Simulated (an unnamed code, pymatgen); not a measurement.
**Indexing a powder pattern**

Radiation: neutrons of λ = 1.494 Å. One phase. It contains Tl, Cu, Mn and S. Its calculated density is 5.10 g/cm³.

Calculated pattern (pymatgen): kinematic powder neutron diffraction, constant wavelength, bound coherent scattering lengths of natural elements, Lorentz factor 1/(sin² θ cos θ), nuclear scattering alone, no thermal factor. In this Laue class inequivalent planes fall at the same angle; a line is named by one strong member, which may differ between radiations. Listed are lines of intensity 1 or more between 0° and 50°.

| 2θ (°) | I |
| --- | --- |
| 8.513 | 95.2 |
| 17.074 | 44.9 |
| 24.422 | 100.0 |
| 24.926 | 10.1 |
| 25.731 | 17.5 |
| 26.853 | 55.6 |
| 28.219 | 7.2 |
| 31.596 | 54.1 |
| 33.550 | 51.8 |
| 34.542 | 2.1 |
| 37.877 | 31.9 |
| 40.215 | 18.7 |
| 42.671 | 75.6 |
| 43.568 | 12.3 |
| 43.594 | 24.5 |
| 45.182 | 21.8 |
| 46.276 | 41.3 |
| 47.793 | 51.0 |
| 49.776 | 27.2 |

Q: What are the crystal system, the lattice parameters and the possible space groups?

The lines index on hexagonal axes, where 1/d² = 4(h² + hk + k²)/(3a²) + l²/c². Least squares over the listed lines gives 4/(3a²) = 0.079074 and 1/c² = 0.001097 Å⁻².

```
2θ (°)  1/d² obs     hkl  1/d² calc
 8.513   0.00987     003    0.00987
17.074   0.03949     006    0.03949
24.422   0.08017     101    0.08017
24.926   0.08346     012    0.08346
25.731   0.08885     009    0.08885
26.853   0.09662     104    0.09663
28.219   0.10650     015    0.10650
31.596   0.13283     107    0.13282
33.550   0.14928     018    0.14928
34.542   0.15796  0 0 12    0.15796
37.877   0.18877  1 0 10    0.18877
40.215   0.21180  0 1 11    0.21180
42.671   0.23722     110    0.23722
43.568   0.24681  0 0 15    0.24681
43.594   0.24709     113    0.24709
45.182   0.26446  1 0 13    0.26446
46.276   0.27671     116    0.27671
47.793   0.29407  0 1 14    0.29407
49.776   0.31740     021    0.31739
```

Cell: a = 4.1063 Å, c = 30.1932 Å; volume 440.9 Å³.

All indices obey -h+k+l=3n, so the lattice is rhombohedrally centred (R). The space group sets no further condition on zones or rows. Absences alone leave R3, R-3, R32, R3m and R-3m; intensities must choose among them.

The cell's mass is ρV/1.6605 = 1353 u, which 3 × MnTlCuS4 (451.13 u each) matches.

The structure behind the pattern is MnTlCuS4 in R3m (no. 160):

```csv
site,atom,x,y,z
3a,Tl,2/3,1/3,0.1296
3a,Cu,0,0,0.0078
3a,Mn,1/3,2/3,0.2561
3a,S,2/3,1/3,0.2623
3a,S,2/3,1/3,0.0001
3a,S,0,0,0.0834
3a,S,1/3,2/3,0.1807
```

A made-up structure: cell and coordinates come from a PBE relaxation of a made-up starting structure.

Wall times of the underlying runs (MnTlCuS4), all on 4 threads of AMD EPYC 9R14 (Zen 4), shared host:

| program | run | level | atoms | k-mesh | cutoff | wall time |
| --- | --- | --- | --- | --- | --- | --- |
| pymatgen | neutron powder pattern | – | – | – | – | 1.1 s |
| unnamed code | cell relaxation | PBE, spin-polarised | 7 | 8×8×8 | 420 eV | 2.8 min |

[Logs are printed without paths, hosts, clocks, repeated set-up lines and the standing remarks that a program may print on its own settings, such as how far it seeks lower states.]

[A formula made up here can match a known compound.]
